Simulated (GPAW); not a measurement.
**STM contrast on VGe2P4 monolayer**

The cell holds 7 atoms: 4 P, 2 Ge and 1 V. Cell: a = 3.569 Å, b = 3.569 Å, c = 25.564 Å, α = 90.0°, β = 90.0°, γ = 120.0°. Vacuum lies along c.

* method: GPAW, PAW setups; slab in vacuum (and 1 further level or step)
* program: GPAW 26.7.0
* settings of one run: mode pw, cutoff 400 eV, PBE, k mesh (9, 9), fermi-dirac smearing, smearing width 0.05 eV, nbands 200, dipole on, probe 5.8 Å, height 4 Å, vac 8 Å, STM (-1.5, 2) V, collinear spin, starting moments 0 0 0 1 0 0 0 μB
* cost: 2 runs, 74 min in all on 1 thread of Arm Neoverse V2, shared host (the runs of this entry)
* notes: One magnetic start was tried; another order may lie lower. The layer’s cell and atoms come from the relaxation; spin-orbit coupling and temperature are left out.
* work function, both faces: 5.43 eV
* dipole along the normal: 0.0014 e Å, near the numerical noise
* corrugation at -1.5 V: 0.226 Å
* corrugation at 2 V: 0.127 Å

The corrugation at constant current is largest at -1.5 V, where the tip height varies by 0.23 Å over the cell. Negative sample bias images filled states, positive bias empty ones. The images are of Tersoff-Hamann type: an s-wave tip, no tip-sample forces, heights closer than in a microscope.

[Hosts, paths, dates, database ids (printed as entryN), source tags and the programs' standing remarks are cut or masked in the printed files.]
